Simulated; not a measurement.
## H-SiSi-F chair bilayer, AB: dipole of the cell against applied field, fitted and tested on a withheld row

System: H-SiSi-F chair bilayer, AB, 2 F, 4 Si and 2 H in the cell. Cell as run: a = 3.868, b = 3.868, c = 26.976 Å, angles 90.0, 90.0, 120.0°, 8 atoms. From the study “H-SiSi-F chair bilayer (AB) in a perpendicular field”.

Method: plane-wave DFT, LDA, built-in PAW; response to a field along the normal, atoms held.

Computed values, one withheld:

```
applied field (V/Å)  dipole of the cell (e·Å)
               -0.3                    0.0780
               -0.1                    0.1979
                  0                    0.2557
                0.1                         ?
                0.5                    0.5171
```

Q: What dipole of the cell should the row at applied field = 0.1 V/Å hold? Fit a suitable law to the other rows.

**Law.** In a weak field the induced dipole is proportional to the field, so the points should lie on a straight line whose intercept is the permanent dipole. In symbols, p = c0 + c1 F, with dipole of the cell in e·Å.

**Fit.** Least squares on 4 rows: the means are 0.025 for F and 0.262175 for the value; the sums about the means are Sxx = 0.3475 and Sxy = 0.189142. So c1 = Sxy/Sxx = 0.544295 and c0 = 0.262175 − c1 × 0.025 = 0.248568.

```
applied field (V/Å)  computed      fit  computed − fit
               -0.3    0.0780  0.08528        -0.00728
               -0.1    0.1979  0.19414         0.00376
                  0    0.2557  0.24857         0.00713
                0.5    0.5171  0.52072        -0.00362
```

The slope, 0.544 e Å²/V, is the response of the cell; times 14.40 eV Å it is a polarisability volume α of 7.84 Å³. Over the cell's area of 12.96 Å², 4πα/A = 7.6 Å, which in a slab model is d (1 − 1/ε).

**Prediction.** At applied field = 0.1 V/Å the law predicts 0.30300 e·Å. The computed value is 0.3105 e·Å, 0.00750 above the prediction (2.5 % of it). The row lies between fitted rows, so this is an interpolation. The miss is 1.3 times the rms residual of the fit, 0.00572.

Measured cost of this study's runs, whether or not they are used above (LDA, Si2HF, 8 atoms, k-mesh 18×18×1, cutoff 420 eV), all on 2 threads of Arm Neoverse V2, shared host:

| run | runs | wall time |
| --- | --- | --- |
| SCF, bands and DOS | 2 | 98 s to 1.8 min each |
| SCF and bands | 3 | 36 to 46 s each |

[Logs are printed without paths, hosts, clocks, repeated set-up lines and the standing remarks that a program may print on its own settings, such as how far it seeks lower states.]

[Hosts, paths, dates, database ids (printed as entryN), source tags and the programs' standing remarks are cut or masked in the printed files.]

[Maps of the electrostatic potential energy from the program leave out the sawtooth potential of an applied field or a dipole correction, so their vacuum need not be flat; planar profiles and work functions include it.]
